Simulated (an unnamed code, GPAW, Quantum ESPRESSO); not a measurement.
# Cs3NaMg4F12 (Cs on 75 % of the Na sites, one arrangement): unfolded bands

Wanted: the spectral function A(k,E) of Cs3NaMg4F12 (Cs on 75 % of the Na sites, one arrangement) along the parent's path. Spin–orbit coupling is left out of the bands unless a step names it.

Method: DFT, PBEsol, plane-wave PAW, default files, scalar-relativistic, in the first sound run; inputs show where later runs differ, in the unnamed code, Quantum ESPRESSO 7.5 and GPAW 26.7.0.

The structure was built from a prototype and need not be the compound's stable phase.

## (1) Set-up

The structure is cubic, space group Im-3m (No. 229). Conventional cell: a = 8.429 Å, b = 8.429 Å, c = 8.429 Å, α = 90.00°, β = 90.00°, γ = 90.00°. Mg has 6 F at 2.11 Å nearest. Cs has 12 F at 2.98 Å nearest. Na has 12 F at 2.98 Å nearest. Nearest to F lie 2 Mg at 2.11 Å and 1 Na at 2.98 Å and 3 Cs at 2.98 Å. It derives from NaMgF3. How the cell was made: substitutional alloy; site: Na; solute: Cs; fraction 0.75; sites picked by the rule 'layered', which a small cell need not show; lattice typed at the start. Farther neighbours and most contacts between anions are not listed.

## (2) Relaxation

Atoms near a foreign or missing neighbour move off the ideal sites, so they are relaxed first.

The input, input.yaml:

```yaml
crystal:
  lattice:
    - [4.2146235, -4.2146235, -4.2146235]
    - [-4.2146235, 4.2146235, -4.2146235]
    - [4.2146235, 4.2146235, 4.2146235]
  atoms:
    - { symbol: Mg, position: [0.5, 0.5, 0.5] }
    - { symbol: Mg, position: [0.0, 0.0, 0.5] }
    - { symbol: Mg, position: [0.0, 0.5, 0.0] }
    - { symbol: Mg, position: [0.5, 0.0, 0.0] }
    - { symbol: Cs, position: [0.5, 0.5, 0.0] }
    - { symbol: Cs, position: [0.0, 0.0, 0.0] }
    - { symbol: Cs, position: [0.0, 0.5, 0.5] }
    - { symbol: Na, position: [0.5, 0.0, 0.5] }
    - { symbol: F, position: [0.25, 0.5, 0.25] }
    - { symbol: F, position: [0.75, 0.0, 0.25] }
    - { symbol: F, position: [0.75, 0.5, 0.75] }
    - { symbol: F, position: [0.25, 0.0, 0.75] }
    - { symbol: F, position: [0.5, 0.25, 0.25] }
    - { symbol: F, position: [0.0, 0.75, 0.25] }
    - { symbol: F, position: [0.0, 0.25, 0.75] }
    - { symbol: F, position: [0.5, 0.75, 0.75] }
    - { symbol: F, position: [0.75, 0.75, 0.5] }
    - { symbol: F, position: [0.25, 0.25, 0.5] }
    - { symbol: F, position: [0.25, 0.75, 0.0] }
    - { symbol: F, position: [0.75, 0.25, 0.0] }
kpoints:
  mp_grid: { grid: [4, 4, 4] }
scf:
  occupations: { method: fermi_dirac, width: 0.02 }
  n_extra_bands: 16
hamiltonian:
  xc: pbesol
  pseudopotentials: { kind: paw }
output:
  forces: true
relax:
  f_tol: 0.04
  max_steps: 40
```

Launch:

```console
$ dft run input.yaml --threads 4 --pin off --max-ram 22528MiB --backend cpu --events-out ev --progress --plain --runs-dir out
```

Numbers of over 12 decimals in the logs are rounded to 6 here.

Log:

```text
scf.n_extra_bands = 16 over 80 filled bands (N_el = 160.0): the run solves 96 bands
Engine: dft, aarch64-unknown-linux-gnu
Pseudopotentials: kind: paw
Pseudopotential: Mg, paw, valence charge 10, recommended cutoff 420 eV (normal), Mg.paw
Pseudopotential: Cs, paw, valence charge 9, recommended cutoff 420 eV (normal), Cs.paw
Pseudopotential: Na, paw, valence charge 9, recommended cutoff 420 eV (normal), Na.paw
Pseudopotential: F, paw, valence charge 7, recommended cutoff 420 eV (normal), F.paw
Functional definition: PBEsol
  exchange = pbesol_x
  correlation = pbesol_c
Crystal: 20 atoms, lattice volume = 299.458 Å³
Basis set: ecut = 420 eV, 5895 PW (Γ), exchange–correlation on 100×100×100 points (8 copies of the dense FFT grid, shifted against one another)
Bands: 96, of which v1, the nominal top of the filled ones, is band 80 counted from 1 (79 counted from 0)
Symmetry: 48 space group operations
Space group: Im-3m (ITA 229), of the structure as read, at distance tolerance 6.7e-5 Å
k-points: 8 of 64
Non-local potential: Mg, projectors of the file, l = 0: 3, l = 1: 2, l = 2: 1
Non-local potential: Cs, projectors of the file, l = 0: 3, l = 1: 2, l = 2: 2, l = 3: 2
Non-local potential: Na, projectors of the file, l = 0: 3, l = 1: 2, l = 2: 1
Non-local potential: F, projectors of the file, l = 0: 2, l = 1: 2, l = 2: 1
PAW form: soft (Blöchl's): semilocal exchange-correlation on the pseudo side does not see the compensation charge
PAW frozen core: Mg, regenerated for the run's functional, and the local potential with it (the file was generated under x = pbe(κ = 0.804, μ = 0.219515), c = pbe(β = 0.066725))
PAW frozen core: Cs, regenerated for the run's functional, and the local potential with it (the file was generated under x = pbe(κ = 0.804, μ = 0.219515), c = pbe(β = 0.066725))
PAW frozen core: Na, regenerated for the run's functional, and the local potential with it (the file was generated under x = pbe(κ = 0.804, μ = 0.219515), c = pbe(β = 0.066725))
PAW frozen core: F, regenerated for the run's functional, and the local potential with it (the file was generated under x = pbe(κ = 0.804, μ = 0.219515), c = pbe(β = 0.066725))
PAW one-centre angular grid: Mg, 110 points (default); XC on 64 Gauss nodes
PAW one-centre angular grid: Cs, 194 points (default); XC on 64 Gauss nodes
PAW one-centre angular grid: Na, 110 points (default); XC on 64 Gauss nodes
PAW one-centre angular grid: F, 110 points (default); XC on 64 Gauss nodes
Initial density: superposition of atomic densities (neutral atoms: chi_scale 0, normalization atom), corrected by the library's trained network
Initial wavefunctions: pseudopotential atomic-orbital guess
Functional: x = pbesol(κ = 0.804, μ = 0.123457), c = pbesol(β = 0.046)
SCF iter   1: F=—  HF=-35516.726152 eV  |F-HF|=—  |Δ(HF+E_count)|=         —  Δρ=1.26e-2  dr2=3.02e-1  ethr=1.77e-3  ⟨swp⟩=6.6  Hψ=3357  notcnv=0  defer=24
preconditioner: auto → Resta (q_TF=auto, 2.458 Å⁻¹)  ε∞=3.1  [insulator: Δε(μ)=5.945 eV  Ē_g=16.628 eV  σ=0.020 eV  W_gap=1.00  n_scr=78 (ndim 8)  ℏωp=24.1 eV  f_vac=0.054  D(μ)=0.00/eV (n_scr^D=0)  ε∞_Penn≈3.1]
SCF iter   2: F=—  HF=-35516.639567 eV  |F-HF|=—  |Δ(HF+E_count)|=   8.66e-2  Δρ=2.48e-3  dr2=7.40e-3  ethr=1.88e-4  ⟨swp⟩=2.6  Hψ=1403  notcnv=0  defer=78
SCF iter   3: F=—  HF=-35516.638035 eV  |F-HF|=—  |Δ(HF+E_count)|=   1.53e-3  Δρ=7.53e-4  dr2=1.53e-3  ethr=4.63e-6  ⟨swp⟩=2.0  Hψ=1223  notcnv=0  defer=78
SCF iter   4: F=—  HF=-35516.638319 eV  |F-HF|=—  |Δ(HF+E_count)|=   2.84e-4  Δρ=1.63e-4  dr2=7.65e-5  ethr=9.57e-7  ⟨swp⟩=2.0  Hψ=1099  notcnv=0  defer=78
iter 5 did not close the SCF: its close was put off for the readings that it lacked (scf_convergence_deferred on its scf_iter line)
SCF iter   5: F=-35516.638339 eV  HF=-35516.638338 eV  |F-HF|=6.33e-7  |Δ(HF+E_count)|=   1.95e-5  Δρ=2.88e-5  dr2=5.11e-6  ethr=4.78e-8  ⟨swp⟩=2.0  Hψ=1182  notcnv=0  defer=78
SCF iter   6: F=-35516.638340 eV  HF=-35516.638340 eV  |F-HF|=1.67e-7  |Δ(HF+E_count)|=   1.67e-6  Δρ=1.27e-5  dr2=3.61e-7  ethr=3.20e-9  ⟨swp⟩=2.0  Hψ=2480  notcnv=0
SCF 1 converged in 6 iterations: F = -35516.638340 eV  dr2 = 3.61e-7
  greatest PAW one-centre occupation: 1.000 electrons in one spin orbital (limit 2), on the Mg atom at site 3 (counted from 0), in its partial waves of l = 0
relax step   1: F+E_penalty+E_count = -35516.63833971 eV  Δ(F+E_penalty+E_count) = +0.000e0 eV  max|allowed force component| = 2.065e-1 eV/Å  Δτ_max = 0.0000 Å  (6 SCF iters, dr2 threshold 4.00e-5 eV, accepted)
Initial density: handed on by an earlier stage of this run
Initial wavefunctions: those handed on with the density
iter 1 solved again at ethr=9.97e-5 eV; its pass at ethr=3.10e-3 eV (dr2=1.60e-1 eV) is discarded
SCF iter   1: F=—  HF=-35516.793688 eV  |F-HF|=—  |Δ(HF+E_count)|=         —  Δρ=1.10e-2  dr2=1.61e-1  ethr=9.97e-5  ⟨swp⟩=2.0  Hψ=2457  notcnv=0  defer=80
preconditioner: auto → Resta (q_TF=auto, 2.458 Å⁻¹)  ε∞=3.1  [insulator: Δε(μ)=6.238 eV  Ē_g=16.636 eV  σ=0.020 eV  W_gap=1.00  n_scr=78 (ndim 8)  ℏωp=24.1 eV  f_vac=0.043  D(μ)=0.00/eV (n_scr^D=0)  ε∞_Penn≈3.1]
SCF iter   2: F=—  HF=-35516.739697 eV  |F-HF|=—  |Δ(HF+E_count)|=   5.40e-2  Δρ=4.99e-3  dr2=3.04e-2  ethr=9.97e-5  ⟨swp⟩=2.0  Hψ=1018  notcnv=0  defer=80
SCF iter   3: F=—  HF=-35516.729853 eV  |F-HF|=—  |Δ(HF+E_count)|=   9.84e-3  Δρ=1.13e-3  dr2=1.41e-3  ethr=1.90e-5  ⟨swp⟩=2.0  Hψ=1189  notcnv=0  defer=80
SCF iter   4: F=—  HF=-35516.729511 eV  |F-HF|=—  |Δ(HF+E_count)|=   3.43e-4  Δρ=3.97e-4  dr2=1.07e-4  ethr=8.83e-7  ⟨swp⟩=2.0  Hψ=1186  notcnv=0  defer=80
SCF iter   5: F=—  HF=-35516.729534 eV  |F-HF|=—  |Δ(HF+E_count)|=   2.31e-5  Δρ=5.65e-5  dr2=7.38e-6  ethr=6.70e-8  ⟨swp⟩=2.2  Hψ=1032  notcnv=0  defer=80
SCF iter   6: F=-35516.729534 eV  HF=-35516.729534 eV  |F-HF|=1.17e-7  |Δ(HF+E_count)|=   1.68e-7  Δρ=7.71e-6  dr2=3.14e-7  ethr=1.67e-9  ⟨swp⟩=4.0  Hψ=2342  notcnv=0
SCF 2 converged in 6 iterations: F = -35516.729534 eV  dr2 = 3.14e-7
relax step   2: F+E_penalty+E_count = -35516.72953380 eV  Δ(F+E_penalty+E_count) = -9.119e-2 eV  max|allowed force component| = 7.426e-2 eV/Å  Δτ_max = 0.0812 Å  (6 SCF iters, dr2 threshold 2.67e-6 eV, accepted)
SCF iter   1: F=—  HF=-35516.747653 eV  |F-HF|=—  |Δ(HF+E_count)|=         —  Δρ=2.88e-3  dr2=1.11e-2  ethr=6.95e-5  ⟨swp⟩=4.8  Hψ=1552  notcnv=0  defer=77
preconditioner: auto → Resta (q_TF=auto, 2.458 Å⁻¹)  ε∞=3.1  [insulator: Δε(μ)=6.217 eV  Ē_g=16.686 eV  σ=0.020 eV  W_gap=1.00  n_scr=78 (ndim 8)  ℏωp=24.1 eV  f_vac=0.045  D(μ)=0.00/eV (n_scr^D=0)  ε∞_Penn≈3.1]
SCF iter   2: F=—  HF=-35516.743866 eV  |F-HF|=—  |Δ(HF+E_count)|=   3.79e-3  Δρ=1.33e-3  dr2=2.16e-3  ethr=6.97e-6  ⟨swp⟩=2.5  Hψ=1195  notcnv=0  defer=77
SCF iter   3: F=—  HF=-35516.743151 eV  |F-HF|=—  |Δ(HF+E_count)|=   7.16e-4  Δρ=1.74e-4  dr2=1.70e-5  ethr=1.35e-6  ⟨swp⟩=2.2  Hψ=1189  notcnv=0  defer=77
SCF iter   4: F=—  HF=-35516.743047 eV  |F-HF|=—  |Δ(HF+E_count)|=   1.04e-4  Δρ=8.22e-5  dr2=1.07e-5  ethr=1.06e-8  ⟨swp⟩=2.0  Hψ=1195  notcnv=0  defer=77
SCF iter   5: F=—  HF=-35516.743044 eV  |F-HF|=—  |Δ(HF+E_count)|=   2.79e-6  Δρ=8.12e-6  dr2=3.28e-7  ethr=6.72e-9  ⟨swp⟩=2.2  Hψ=1167  notcnv=0  defer=77
SCF iter   6: F=-35516.743044 eV  HF=-35516.743044 eV  |F-HF|=9.58e-9  |Δ(HF+E_count)|=   3.84e-8  Δρ=2.09e-6  dr2=2.74e-8  ethr=6.25e-11  ⟨swp⟩=4.0  Hψ=2444  notcnv=0
SCF 3 converged in 6 iterations: F = -35516.743044 eV  dr2 = 2.74e-8
relax step   3: F+E_penalty+E_count = -35516.74304389 eV  Δ(F+E_penalty+E_count) = -1.351e-2 eV  max|allowed force component| = 3.904e-4 eV/Å  Δτ_max = 0.0213 Å  (6 SCF iters, accepted)
SCF converged after 6 iterations
Free energy (F): -35516.743044 eV
Harris-Foulkes:  -35516.743044 eV  (|F-HF|=9.58e-9)
Internal energy: -35516.743044 eV  (E = F + TS)
E sigma→0 (E₀):  -35516.743044 eV
Fermi energy:    5.818039 eV
--- Per-component energies (eV) ---
  E_band       = -1999.019553
  E_kinetic    = 3335.438525
  E_local      = -15520.924732  (includes V_loc(G=0)·N_el)
  E_nonlocal   = 1475.971379
  E_hartree    = 5760.077260
  E_xc         = -1624.003703
  E_vxc        = -1805.929766  (∫ρ·V_xc dr)
  E_paw        = -18653.737892  (= ΣΔE_a)
  E_vpaw       = -1003.753652  (= ΣTr[D̂ρ^β])
  E_aug_tail   = 0.024524  (compensation charges beyond the density's cutoff)
  E_ewald      = -10290.820339
  E_core_change = 1.231935  (= ΣΔE_core)
  E_smearing   = -0.000000  (= −TS)
  E_closure    = 0.000000  (closes the sum)
  Σ components = -35516.743044   (vs F -35516.743044, Δ=0.00e0)
--- Forces (eV/Å), atoms counted from 1 ---
  atom   1  Mg     0.00000000     0.00000000    -0.00000000
  atom   2  Mg     0.00000000    -0.00000000    -0.00000000
  atom   3  Mg     0.00000000    -0.00000000     0.00000000
  atom   4  Mg     0.00000000    -0.00000000    -0.00000000
  atom   5  Cs     0.00000000    -0.00000000    -0.00000000
  atom   6  Cs     0.00000000     0.00000000    -0.00000000
  atom   7  Cs     0.00000000     0.00000000     0.00000000
  atom   8  Na     0.00000000     0.00000000    -0.00000000
  atom   9  F      0.00000000    -0.00039044     0.00039044
  atom  10  F      0.00000000    -0.00039044    -0.00039044
  atom  11  F     -0.00000000     0.00039044    -0.00039044
  atom  12  F     -0.00000000     0.00039044     0.00039044
  atom  13  F     -0.00039044    -0.00000000    -0.00039044
  atom  14  F     -0.00039044    -0.00000000     0.00039044
  atom  15  F      0.00039044     0.00000000    -0.00039044
  atom  16  F      0.00039044     0.00000000     0.00039044
  atom  17  F      0.00039044    -0.00039044    -0.00000000
  atom  18  F     -0.00039044     0.00039044     0.00000000
  atom  19  F     -0.00039044    -0.00039044    -0.00000000
  atom  20  F      0.00039044     0.00039044     0.00000000
  max |Σ_I F_I| component: 4.88e-19 eV/Å
--- Relaxed structure (3 steps of the walk, 3 accepted, 0 SCFs on fresh bases) ---
  F+E_penalty+E_count = -35516.74304389 eV   max|allowed force component| = 3.904e-4 eV/Å
  atoms:
    - { symbol: Mg, position: [0.5, 0.5, 0.5] }
    - { symbol: Mg, position: [0.0, 0.0, 0.5] }
    - { symbol: Mg, position: [0.0, 0.5, 0.0] }
    - { symbol: Mg, position: [0.5, 0.0, 0.0] }
    - { symbol: Cs, position: [0.5, 0.5, -1.7492843127983854e-19] }
    - { symbol: Cs, position: [-2.9840732394795993e-19, -1.8521833900218213e-19, -1.7492843127983852e-19] }
    - { symbol: Cs, position: [-2.9840732394796003e-19, 0.5, 0.5] }
    - { symbol: Na, position: [0.5, -1.8521833900218218e-19, 0.5] }
    - { symbol: F, position: [0.255025, 0.510050, 0.255025] }
    - { symbol: F, position: [0.744975, 0.0, 0.255025] }
    - { symbol: F, position: [0.744975, 0.489950, 0.744975] }
    - { symbol: F, position: [0.255025, 0.0, 0.744975] }
    - { symbol: F, position: [0.5, 0.244975, 0.255025] }
    - { symbol: F, position: [0.010050, 0.755025, 0.255025] }
    - { symbol: F, position: [-0.010050, 0.244975, 0.744975] }
    - { symbol: F, position: [0.5, 0.755025, 0.744975] }
    - { symbol: F, position: [0.744975, 0.755025, 0.5] }
    - { symbol: F, position: [0.255025, 0.244975, 0.5] }
    - { symbol: F, position: [0.255025, 0.755025, 0.010050] }
    - { symbol: F, position: [0.744975, 0.244975, -0.010050] }
```

Run time: 9.2 s. Hardware: 4 threads of Arm Neoverse V1, shared host; peak memory 1 GiB.

The steps of the relaxation:

| step | energy less that of the first step (eV) | largest force component (eV/Å) |
| --- | --- | --- |
| 1 | 0.0000 | 0.2065 |
| 2 | -0.0912 | 0.0743 |
| 3 | -0.1047 | 0.0004 |

Forces are held to the 48 operations that the run works with; a distortion that breaks them can't arise in this run.

The atoms that moved most (Å):

| atom | dx | dy | dz | length |
| --- | --- | --- | --- | --- |
| F9 | 0.000 | 0.042 | -0.042 | 0.060 |
| F13 | 0.042 | 0.000 | 0.042 | 0.060 |
| F19 | 0.042 | 0.042 | 0.000 | 0.060 |
| F18 | 0.042 | -0.042 | 0.000 | 0.060 |
| F20 | -0.042 | -0.042 | 0.000 | 0.060 |
| F15 | -0.042 | 0.000 | 0.042 | 0.060 |
| F14 | 0.042 | 0.000 | -0.042 | 0.060 |
| F16 | -0.042 | 0.000 | -0.042 | 0.060 |

The relaxed structure:

```cif
data_structure
_symmetry_space_group_name_H-M 'P 1'
_symmetry_Int_Tables_number 1
_cell_length_a 7.2999
_cell_length_b 7.2999
_cell_length_c 7.2999
_cell_angle_alpha 109.471
_cell_angle_beta 109.471
_cell_angle_gamma 109.471
_cell_volume 299.46
loop_
_atom_site_label
_atom_site_type_symbol
_atom_site_fract_x
_atom_site_fract_y
_atom_site_fract_z
_atom_site_occupancy
Mg1 Mg 0.50000 0.50000 0.50000 1
Mg2 Mg 0.00000 0.00000 0.50000 1
Mg3 Mg 0.00000 0.50000 0.00000 1
Mg4 Mg 0.50000 0.00000 0.00000 1
Cs5 Cs 0.50000 0.50000 0.00000 1
Cs6 Cs 0.00000 0.00000 0.00000 1
Cs7 Cs 0.00000 0.50000 0.50000 1
Na8 Na 0.50000 0.00000 0.50000 1
F9 F 0.25502 0.51005 0.25502 1
F10 F 0.74498 0.00000 0.25502 1
F11 F 0.74498 0.48995 0.74498 1
F12 F 0.25502 0.00000 0.74498 1
F13 F 0.50000 0.24498 0.25502 1
F14 F 0.01005 0.75502 0.25502 1
F15 F 0.98995 0.24498 0.74498 1
F16 F 0.50000 0.75502 0.74498 1
F17 F 0.74498 0.75502 0.50000 1
F18 F 0.25502 0.24498 0.50000 1
F19 F 0.25502 0.75502 0.01005 1
F20 F 0.74498 0.24498 0.98995 1
```

Numbers from this step:

```yaml
free_energy: -35516.7430 eV
fermi_energy: 5.818 eV
gap_by_band_count: 6.223 eV
symmetry_operations: 48
```

The relaxation ends 5.2 meV an atom lower, with a largest force component of 3.9e-4 eV/Å.

(Continued in part 2 of 8.)

[Logs are printed without paths, hosts, clocks, repeated set-up lines and the standing remarks that a program may print on its own settings, such as how far it seeks lower states.]

[Hosts, paths, dates, database ids (printed as entryN), source tags and the programs' standing remarks are cut or masked in the printed files.]

[Maps of the electrostatic potential energy from the unnamed code leave out the sawtooth potential of an applied field or a dipole correction, so their vacuum need not be flat; work functions include it.]
